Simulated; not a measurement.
# (InP)2(CuI)2 [001] superlattice, started as zinc blende: from the cell to its phonons

Wanted: phonon frequencies of (InP)2(CuI)2 [001] superlattice, started as zinc blende and what follows from them.

Calculated with an electronic-structure code; DFT LDA, scalar-relativistic, plane waves, PAW.

The structure was built from a prototype and need not be the compound's stable phase.

**1. Starting point**

The structure is orthorhombic, space group Pmm2 (No. 25). Conventional cell: a = 4.214 Å, b = 4.214 Å, c = 11.920 Å, α = 90.00°, β = 90.00°, γ = 90.00°. Nearest to Cu lie 2 P at 2.58 Å and 2 I at 2.58 Å. Cu has 4 I at 2.58 Å nearest. Nearest to I lie 4 Cu at 2.58 Å. I has 2 Cu at 2.58 Å and 2 In at 2.58 Å nearest. Nearest to In lie 2 P at 2.58 Å and 2 I at 2.58 Å. Nearest to In lie 4 P at 2.58 Å. Farther neighbours and most contacts between anions are not listed.

**2. Rough relaxation**

A rough relaxation comes first, because large forces or stress need no tight tolerances yet.

The input, input.yaml:

```yaml
crystal:
  lattice:
    - [2.98, 2.98, 0.0]
    - [-2.98, 2.98, 0.0]
    - [0.0, 0.0, 11.92]
  atoms:
    - { symbol: Cu, position: [0.0, 0.0, 0.5] }
    - { symbol: Cu, position: [0.5, 0.5, 0.75] }
    - { symbol: I, position: [0.5, 0.0, 0.625] }
    - { symbol: I, position: [0.0, 0.5, 0.875] }
    - { symbol: In, position: [0.0, 0.0, 0.0] }
    - { symbol: In, position: [0.5, 0.5, 0.25] }
    - { symbol: P, position: [0.5, 0.0, 0.125] }
    - { symbol: P, position: [0.0, 0.5, 0.375] }
kpoints:
  mp_grid: { grid: [6, 6, 2] }
hamiltonian:
  xc: lda
scf:
  occupations: { method: gaussian, width: 0.1 }
output:
  forces: true
  stress: true
  eigenvalues: true
relax:
  adjacent_minimum: "off"
  f_tol: 0.05
  max_steps: 80
  cell: { stress_tol: 0.5 }
```

The run is started by

```bash
> dft run input.yaml --threads 4 --pin off --max-ram 14336MiB --backend cpu --events-out ev --progress --plain --runs-dir out
```

Numbers of over 12 decimals in the logs are rounded to 6 here.

Log:

```text
The last accepted step is kept in <dir> (removed where the run ends without a failure and the disk answers)
Engine: dft, aarch64-unknown-linux-gnu
Pseudopotentials: kind: paw
Pseudopotential: Cu, paw, valence charge 19, recommended cutoff 420 eV (normal), Cu.paw
Pseudopotential: I, paw, valence charge 17, recommended cutoff 420 eV (normal), I.paw
[...]
- [-2.930622, 2.930622, 0]
    - [0, 0, 11.838181]
  atoms:
    - { symbol: Cu, position: [0, 0, 0.458925] }
    - { symbol: Cu, position: [0.500000, 0.500000, 0.726217] }
    - { symbol: I, position: [0.500000, 0, 0.609525] }
    - { symbol: I, position: [0, 0.500000, 0.855813] }
    - { symbol: In, position: [0, 0, 0.033798] }
    - { symbol: In, position: [0.500000, 0.500000, 0.278637] }
    - { symbol: P, position: [0.500000, 0, 0.143614] }
    - { symbol: P, position: [0, 0.500000, 0.393470] }
[key lines of the parts left out:]
SCF converged after 6 iterations
Free energy (F): -40189.746667 eV
Fermi energy:    8.453776 eV
P = ⅓ Tr σ = -0.0206 GPa (-0.206 kbar)
```

Wall time 3.1 min (4 threads of Arm Neoverse N1, shared host); peak memory 0.88 GiB; 12 min of CPU time.

Relaxation path:

| step | energy less that of the first step (eV) | largest force component (eV/Å) | pressure (GPa) | volume (Å³) |
| --- | --- | --- | --- | --- |
| 1 | 0.0000 | 3.5309 | -0.77 | 211.71 |
| 2 | -0.9657 | 1.2910 | -1.39 | 210.39 |
| 3 | -1.5322 | 0.6534 | -0.08 | 203.40 |
| 4 | -1.6329 | 0.2428 | 1.02 | 200.66 |
| 5 | -1.6527 | 0.2791 | 0.23 | 203.28 |
| 6 | -1.6675 | 0.0720 | -0.17 | 204.63 |
| 7 | -1.6697 | 0.0122 | -0.02 | 204.08 |
| 8* | -1.6677 | 0.0121 | -0.02 | 204.08 |

Relaxation steps marked * repeat the geometry before them on a plane-wave basis chosen anew for their cell, so energy and pressure can jump there.

The run keeps the 4 symmetry operations that it works with, so distortions that break them were not tested.

| conventional cell, symmetrised | before | after | change |
| --- | --- | --- | --- |
| a (Å) | 4.214 | 4.145 | -1.7 % |
| b (Å) | 4.214 | 4.159 | -1.3 % |
| c (Å) | 11.920 | 11.838 | -0.7 % |
| volume (Å³/atom) | 26.46 | 25.51 | -3.6 % |

The atoms that moved most (Å, as changes of fractional coordinates times the final cell):

| atom | dx | dy | dz | length |
| --- | --- | --- | --- | --- |
| Cu1 | 0.000 | 0.000 | -0.486 | 0.486 |
| In5 | 0.000 | 0.000 | 0.400 | 0.400 |
| In6 | 0.000 | 0.000 | 0.339 | 0.339 |
| Cu2 | 0.000 | 0.000 | -0.282 | 0.282 |
| I4 | 0.000 | 0.000 | -0.227 | 0.227 |
| P7 | 0.000 | 0.000 | 0.220 | 0.220 |
| P8 | 0.000 | 0.000 | 0.219 | 0.219 |
| I3 | 0.000 | 0.000 | -0.183 | 0.183 |

Final coordinates:

```cif
data_structure
_symmetry_space_group_name_H-M 'P 1'
_symmetry_Int_Tables_number 1
_cell_length_a 4.1594
_cell_length_b 4.1445
_cell_length_c 11.8382
_cell_angle_alpha 90.000
_cell_angle_beta 90.000
_cell_angle_gamma 90.000
_cell_volume 204.08
loop_
_atom_site_label
_atom_site_type_symbol
_atom_site_fract_x
_atom_site_fract_y
_atom_site_fract_z
_atom_site_occupancy
Cu1 Cu 0.00000 0.00000 0.45892 1
Cu2 Cu 0.50000 0.50000 0.72622 1
I3 I 0.50000 0.00000 0.60953 1
I4 I 0.00000 0.50000 0.85581 1
In5 In 0.00000 0.00000 0.03380 1
In6 In 0.50000 0.50000 0.27864 1
P7 P 0.50000 0.00000 0.14361 1
P8 P 0.00000 0.50000 0.39347 1
```

Numbers from this step:

- pressure: -0.02057 GPa
- volume per atom: 25.51 Å³
- gap on the k-mesh: 0 eV

In this step the volume went from 26.46 to 25.51 Å³/atom.

**3. Relaxation**

Harmonic phonons are second derivatives at a point where the forces vanish, and they are wanted at zero stress, so atoms and cell are relaxed first.

The input, input.yaml:

```yaml
crystal:
  lattice:
    - [2.9411621541, 2.9411621541, 0.0]
    - [-2.9306221795, 2.9306221795, 0.0]
    - [0.0, 0.0, 11.8381810951]
  atoms:
    - { symbol: Cu, position: [0.0, 0.0, 0.4589248202] }
    - { symbol: Cu, position: [0.5, 0.5, 0.726217481] }
    - { symbol: I, position: [0.5, 0.0, 0.6095253708] }
    - { symbol: I, position: [0.0, 0.5, 0.8558132164] }
    - { symbol: In, position: [0.0, 0.0, 0.0337983171] }
    - { symbol: In, position: [0.5, 0.5, 0.2786365206] }
    - { symbol: P, position: [0.5, 0.0, 0.1436138418] }
    - { symbol: P, position: [0.0, 0.5, 0.393470432] }
kpoints:
  mp_grid: { grid: [8, 8, 4] }
hamiltonian:
  xc: lda
scf:
  occupations: { method: gaussian, width: 0.1 }
output:
  forces: true
  stress: true
  eigenvalues: true
  write_density: true
  write_potential: true
  elf: true
  volumetric_format: npy
relax:
  adjacent_minimum: "off"
  f_tol: 0.005
  max_steps: 80
  cell: { stress_tol: 0.05 }
```

Log:

```text
[...]
Crystal: 8 atoms, lattice volume = 204.077 Å³
Basis set: ecut = 420 eV, 3943 PW (Γ)
Bands: 65, of which v1, the nominal top of the filled ones, is band 54 counted from 1 (53 counted from 0)
Symmetry: 4 space group operations
[...]
k-points: 75 of 256 (time reversal used)
[...]
SCF iter   1: F=—  HF=-40189.806525 eV  |F-HF|=—  |Δ(HF+E_count)|=         —  Δρ=8.07e-3  dr2=1.89e-1  ethr=1.77e-3  ⟨swp⟩=8.5  Hψ=20829  notcnv=0  defer=57
[...]
SCF iter  10: F=-40189.755339 eV  HF=-40189.755339 eV  |F-HF|=7.56e-8  |Δ(HF+E_count)|=   4.90e-8  Δρ=4.65e-6  dr2=8.55e-8  ethr=9.26e-11  ⟨swp⟩=18.9  Hψ=40194  notcnv=0
SCF 1 converged in 10 iterations: F = -40189.755339 eV  dr2 = 8.55e-8
[...]
relax step   1: F+E_penalty+E_count = -40189.75533934 eV  Δ(F+E_penalty+E_count) = +0.000e0 eV  max|allowed force component| = 2.976e-2 eV/Å  Δτ_max = 0.0000 Å  P = -0.051 GPa  Ω = 204.077 Å³  (10 SCF iters, dr2 threshold 1.00e-7 eV, accepted)
Crystal: 8 atoms, lattice volume = 203.819 Å³
Basis set: ecut = 420 eV, 3951 PW (Γ)
[...]
SCF iter   7: F=-40189.755722 eV  HF=-40189.755722 eV  |F-HF|=1.67e-8  |Δ(HF+E_count)|=   2.50e-9  Δρ=3.62e-6  dr2=1.93e-8  ethr=5.13e-11  ⟨swp⟩=12.9  Hψ=36675  notcnv=0
SCF 2 converged in 7 iterations: F = -40189.755722 eV  dr2 = 1.93e-8
relax step   2: F+E_penalty+E_count = -40189.75572219 eV  Δ(F+E_penalty+E_count) = -3.829e-4 eV  max|allowed force component| = 2.282e-2 eV/Å  Δτ_max = 0.0043 Å  P = +0.013 GPa  Ω = 203.819 Å³  energy of the carried Pulay correction = +7.040e-5 eV  (7 SCF iters, dr2 threshold 5.54e-8 eV, accepted)
Crystal: 8 atoms, lattice volume = 203.903 Å³
[...]
SCF iter   6: F=-40189.755798 eV  HF=-40189.755798 eV  |F-HF|=2.84e-9  |Δ(HF+E_count)|=   5.85e-8  Δρ=3.01e-6  dr2=9.19e-9  ethr=3.01e-11  ⟨swp⟩=11.5  Hψ=38710  notcnv=0
SCF 3 converged in 6 iterations: F = -40189.755798 eV  dr2 = 9.19e-9
relax step   3: F+E_penalty+E_count = -40189.75579797 eV  Δ(F+E_penalty+E_count) = -7.578e-5 eV  max|allowed force component| = 1.069e-2 eV/Å  Δτ_max = 0.0039 Å  P = +0.001 GPa  Ω = 203.903 Å³  energy of the carried Pulay correction = +4.736e-5 eV  (6 SCF iters, dr2 threshold 3.26e-8 eV, accepted)
[...]
relax step   4: F+E_penalty+E_count = -40189.75582731 eV  Δ(F+E_penalty+E_count) = -2.934e-5 eV  max|allowed force component| = 1.071e-2 eV/Å  Δτ_max = 0.0019 Å  P = +0.010 GPa  Ω = 203.896 Å³  energy of the carried Pulay correction = +4.940e-5 eV  (6 SCF iters, dr2 threshold 7.14e-9 eV, accepted)
[...]
relax step   5: F+E_penalty+E_count = -40189.75583296 eV  Δ(F+E_penalty+E_count) = -5.646e-6 eV  max|allowed force component| = 3.054e-3 eV/Å  Δτ_max = 0.0024 Å  P = -0.003 GPa  Ω = 203.956 Å³  energy of the carried Pulay correction = +3.292e-5 eV  (7 SCF iters, dr2 threshold 7.17e-9 eV, accepted)
[...]
SCF iter   1: F=—  HF=-40189.755819 eV  |F-HF|=—  |Δ(HF+E_count)|=         —  Δρ=1.67e-5  dr2=2.46e-8  ethr=3.86e-7  ⟨swp⟩=4.0  Hψ=35029  notcnv=0
eigensolver tolerance schedule: the retry pair's looser diagonalisation over-reported the residual by 16940.60 of it (diagonalisation noise at an unbounded share of the residual, at the tolerance the schedule requests for it); recorded, not acted on — ethr = c·dr2/N_el stays at c = 1.0e-1
[...]
SCF iter   2: F=—  HF=-40189.755816 eV  |F-HF|=—  |Δ(HF+E_count)|=   3.43e-6  Δρ=5.68e-6  dr2=9.15e-8  ethr=2.28e-11  ⟨swp⟩=4.3  Hψ=13713  notcnv=0
[...]
SCF iter   7: F=-40189.755816 eV  HF=-40189.755816 eV  |F-HF|=0.00e0  |Δ(HF+E_count)|=  2.18e-11  Δρ=6.65e-8  dr2=8.05e-12  ethr=1.00e-12  ⟨swp⟩=11.4  Hψ=28032  notcnv=0
SCF 6 converged in 7 iterations: F = -40189.755816 eV  dr2 = 8.05e-12
relax step   6: F+E_penalty+E_count = -40189.75581563 eV  Δ(F+E_penalty+E_count) = +1.733e-5 eV  max|allowed force component| = 3.045e-3 eV/Å  Δτ_max = 0.0000 Å  P = -0.003 GPa  Ω = 203.956 Å³  stress off target by 7.69e-3 GPa  SCF on the basis re-selected at this cell (its energy is not comparable with the rows above)  (7 SCF iters)
[...]
SCF converged after 7 iterations
Free energy (F): -40189.755816 eV
[...]
Internal energy: -40189.754075 eV  (E = F + TS)
E sigma→0 (E₀):  -40189.754945 eV
Entropy (-TS):   -0.001741 eV (-0.218 meV/atom)
Fermi energy:    8.472369 eV
[...]
--- Forces (eV/Å), atoms counted from 1 ---
  atom   1  Cu     0.00000000    -0.00000000     0.00029639
  atom   2  Cu     0.00000000     0.00000000    -0.00018465
  atom   3  I      0.00000000     0.00000000    -0.00192700
  atom   4  I      0.00000000     0.00000000    -0.00134508
  atom   5  In     0.00000000     0.00000000    -0.00154237
  atom   6  In     0.00000000     0.00000000    -0.00116843
  atom   7  P     -0.00000000    -0.00000000     0.00304475
  atom   8  P     -0.00000000    -0.00000000     0.00282715
  max |Σ_I F_I| component: 7.67e-7 eV/Å
--- Stress (GPa, compression-positive) ---
       -0.002696       0.004997      -0.000000
        0.004997      -0.002696       0.000000
       -0.000000       0.000000      -0.003884
  P = ⅓ Tr σ = -0.0031 GPa (-0.031 kbar)
--- Band table (eV; the first three rows and the last of 75) ---
  k-point 0: bands = [... 50 lower, 6.9067, 7.9383, 8.0548, 8.4239, 8.4501, 9.2863, 9.9290, 10.6346, ... 7 higher]
  k-point 1: bands = [... 50 lower, 6.9836, 7.6315, 7.8773, 8.3665, 8.8556, 9.3163, 9.9419, 10.4686, ... 7 higher]
  k-point 2: bands = [... 50 lower, 7.0576, 7.2892, 7.8077, 8.3061, 9.0666, 9.4066, 9.9843, 10.3548, ... 7 higher]
  k-point 74: bands = [... 50 lower, 6.5279, 6.5310, 6.6992, 7.0407, 8.8721, 8.9781, 10.3913, 10.7552, ... 7 higher]
--- Relaxed structure (5 steps of the walk, 5 accepted, 1 SCFs on fresh bases) ---
[...]
cell:  # Å, volume = 203.9560 Å³
    - [2.940720, 2.940720, 0]
    - [-2.935882, 2.935882, 0]
    - [0, 0, 11.811750]
  atoms:
    - { symbol: Cu, position: [0, 0, 0.458099] }
    - { symbol: Cu, position: [0.5, 0.500000, 0.725740] }
    - { symbol: I, position: [0.5, 0, 0.609646] }
    - { symbol: I, position: [0, 0.5, 0.856090] }
    - { symbol: In, position: [0, 0, 0.033876] }
    - { symbol: In, position: [0.5, 0.500000, 0.278997] }
    - { symbol: P, position: [0.5, 0, 0.143657] }
    - { symbol: P, position: [0, 0.5, 0.393895] }
```

Run time: 6.2 min. Hardware: 4 threads; peak memory 1.2 GiB.

Relaxation path:

| step | energy less that of the first step (eV) | largest force component (eV/Å) | pressure (GPa) | volume (Å³) |
| --- | --- | --- | --- | --- |
| 1 | 0.0000 | 0.0298 | -0.05 | 204.08 |
| 2 | -0.0004 | 0.0228 | 0.01 | 203.82 |
| 3 | -0.0005 | 0.0107 | 0.00 | 203.90 |
| 4 | -0.0005 | 0.0107 | 0.01 | 203.90 |
| 5 | -0.0005 | 0.0031 | 0.00 | 203.96 |
| 6* | -0.0005 | 0.0030 | 0.00 | 203.96 |

Relaxation steps marked * repeat the geometry before them on a plane-wave basis chosen anew for their cell, so energy and pressure can jump there.

Forces are held to the 4 operations that the run works with; a distortion that breaks them can't arise in this run.

| conventional cell, symmetrised | before | after | change |
| --- | --- | --- | --- |
| a (Å) | 4.145 | 4.152 | +0.2 % |
| b (Å) | 4.159 | 4.159 | -0.0 % |
| c (Å) | 11.838 | 11.812 | -0.2 % |
| volume (Å³/atom) | 25.51 | 25.49 | -0.1 % |

Final coordinates:

```cif
data_structure
_symmetry_space_group_name_H-M 'P 1'
_symmetry_Int_Tables_number 1
_cell_length_a 4.1588
_cell_length_b 4.1520
_cell_length_c 11.8118
_cell_angle_alpha 90.000
_cell_angle_beta 90.000
_cell_angle_gamma 90.000
_cell_volume 203.96
loop_
_atom_site_label
_atom_site_type_symbol
_atom_site_fract_x
_atom_site_fract_y
_atom_site_fract_z
_atom_site_occupancy
Cu1 Cu 0.00000 0.00000 0.45810 1
Cu2 Cu 0.50000 0.50000 0.72574 1
I3 I 0.50000 0.00000 0.60965 1
I4 I 0.00000 0.50000 0.85609 1
In5 In 0.00000 0.00000 0.03388 1
In6 In 0.50000 0.50000 0.27900 1
P7 P 0.50000 0.00000 0.14366 1
P8 P 0.00000 0.50000 0.39390 1
```

Numbers from this step:

* pressure: -0.003092 GPa
* volume per atom: 25.49 Å³

Electrostatic potential energy in the ac plane at fractional y = 0.000, with atoms of Cu and I and In and P within 0.2 Å of it. With pseudopotentials it is smooth inside the atoms' cores, unlike the true potential.

Ten even steps from '0' (-44 eV) to '9' (13 eV), each cell a mean:
```
34689999998754
88899999999988
99999999999999
99999999999999
99999999999999
99999999999999
99999988899999
99998655668999
99985699856899
99985799966899
89987666667999
34789877889864
00379999999610
01489999999730
67899999999986
99999999999999
99999999999999
99999999999999
99999876789999
99997300148999
88886100027888
34677521358754
11368888887521
11368999998521
```
Columns run along a (4.2 Å; values clipped at the 3rd and 97th percentile), rows up along c (11.8 Å). Atoms in or near the plane, at fractional coordinates: Cu at (0.00, 0.46), I at (0.50, 0.61), In at (0.00, 0.03), P at (0.50, 0.14).

ELF in the ac plane at fractional y = 0.000, with atoms of Cu and I and In and P within 0.2 Å of it. It is the smooth field of the valence electrons, not physical close to the nuclei.

Ten even steps from '_' (0.01) to '@' (0.84), each cell a mean:
```
::::--::::::......::::::--::
::::::....__________....::::
....____________________....
____________________________
____________________________
________..::::::::..________
____..--++****##****==--____
__..==######******####**--__
__::##%%##++------**##%%++..
..::**%%##++::----**%%%%==..
....--**####******####++::..
--::..::++########**--::::::
@@**::....::------::..::--##
##==::::....______..::::--++
::::::::..________..::::::::
::::....____________....::::
____________....____________
________::==++++++--..______
____..--**%%@@@@@@%%++--____
....--**%%##==--++%%%%++::..
::::==##@@**____::##@@##--::
::::--++@@@@**==##@@%%==::::
____::--**%%%%%%%%%%==--..__
____::----++++==++==----..__
```
Columns run along a (4.2 Å), rows up along c (11.8 Å). Atoms in or near the plane, at fractional coordinates: Cu at (0.00, 0.46), I at (0.50, 0.61), In at (0.00, 0.03), P at (0.50, 0.14).

Valence density in the ac plane at fractional y = 0.000, with atoms of Cu and I and In and P within 0.2 Å of it. It is the smooth field of the valence electrons, not physical close to the nuclei.

Ten steps, logarithmic in the rise over the least value, from '0' (0 e/Å³) to '9' (45 e/Å³), each cell a mean:
```
32100000000123
00000000000000
00000000000000
00000000000000
00000000000000
00000000000000
00000011000000
00001122211000
00012467631100
00012577642100
00011244321100
43111111111124
98410000000258
87310000000157
22100000000012
00000000000000
00000000000000
00000000000000
00000111110000
00001111111000
00011100111100
33111211111123
65321111111246
65310000001246
```
Columns run along a (4.2 Å), rows up along c (11.8 Å). Atoms in or near the plane, at fractional coordinates: Cu at (0.00, 0.46), I at (0.50, 0.61), In at (0.00, 0.03), P at (0.50, 0.14).

In this step the volume went from 25.51 to 25.49 Å³/atom.

**4. Relaxing to small forces for the phonons**

Phonons need a cell at rest on their own settings, so the relaxation is repeated with tight tolerances on forces and stress, using the mesh and the filling of the phonon run that follows.

The input, input.yaml:

```yaml
crystal:
  lattice:
    - [2.9407202148, 2.9407202148, 0.0]
    - [-2.9358818401, 2.9358818401, 0.0]
    - [0.0, 0.0, 11.8117502464]
  atoms:
    - { symbol: Cu, position: [0.0, 0.0, 0.4580985123] }
    - { symbol: Cu, position: [0.5, 0.5, 0.7257398673] }
    - { symbol: I, position: [0.5, 0.0, 0.6096462133] }
    - { symbol: I, position: [0.0, 0.5, 0.8560898135] }
    - { symbol: In, position: [0.0, 0.0, 0.0338763627] }
    - { symbol: In, position: [0.5, 0.5, 0.2789971603] }
    - { symbol: P, position: [0.5, 0.0, 0.1436566616] }
    - { symbol: P, position: [0.0, 0.5, 0.3938954091] }
kpoints:
  mp_grid: { grid: [8, 8, 4] }
hamiltonian:
  xc: lda
scf:
  occupations: { method: methfessel_paxton, width: 0.2 }
output:
  forces: true
  stress: true
  eigenvalues: true
relax:
  adjacent_minimum: "off"
  f_tol: 0.001
  max_steps: 60
  cell: { stress_tol: 0.01 }
```

Log:

```text
[...]
Crystal: 8 atoms, lattice volume = 203.956 Å³
Basis set: ecut = 420 eV, 3951 PW (Γ)
Bands: 65, of which v1, the nominal top of the filled ones, is band 54 counted from 1 (53 counted from 0)
Symmetry: 4 space group operations
[...]
k-points: 75 of 256 (time reversal used)
[...]
- [-2.935587, 2.935587, 0]
    - [0, 0.0, 11.810002]
  atoms:
    - { symbol: Cu, position: [0, 0, 0.458121] }
    - { symbol: Cu, position: [0.500000, 0.500000, 0.725767] }
    - { symbol: I, position: [0.500000, 0, 0.609674] }
    - { symbol: I, position: [0, 0.5, 0.856191] }
    - { symbol: In, position: [0, 0, 0.033853] }
    - { symbol: In, position: [0.500000, 0.500000, 0.278993] }
    - { symbol: P, position: [0.500000, 0, 0.143551] }
    - { symbol: P, position: [0, 0.5, 0.393851] }
[key lines of the parts left out:]
SCF converged after 10 iterations
Free energy (F): -40189.752325 eV
Fermi energy:    8.480907 eV
P = ⅓ Tr σ = 0.0006 GPa (0.006 kbar)
```

The job ended after 5.3 min (4 threads; peak memory 1.2 GiB).

Little changed from the start: no atom moved by 0.005 Å and no cell edge by 0.1 %.

This step gave:

```yaml
pressure: 6.41e-4 GPa
```

The largest force component left is 0.65 meV/Å and the pressure is 0.001 GPa, within the tolerances set. The cell now holds 25.49 Å³/atom.

(Part 1 of 2 ends here.)

[Logs are printed without paths, hosts, clocks, repeated set-up lines and the standing remarks that a program may print on its own settings, such as how far it seeks lower states.]

[Hosts, paths, dates, database ids (printed as entryN), source tags and the programs' standing remarks are cut or masked in the printed files.]
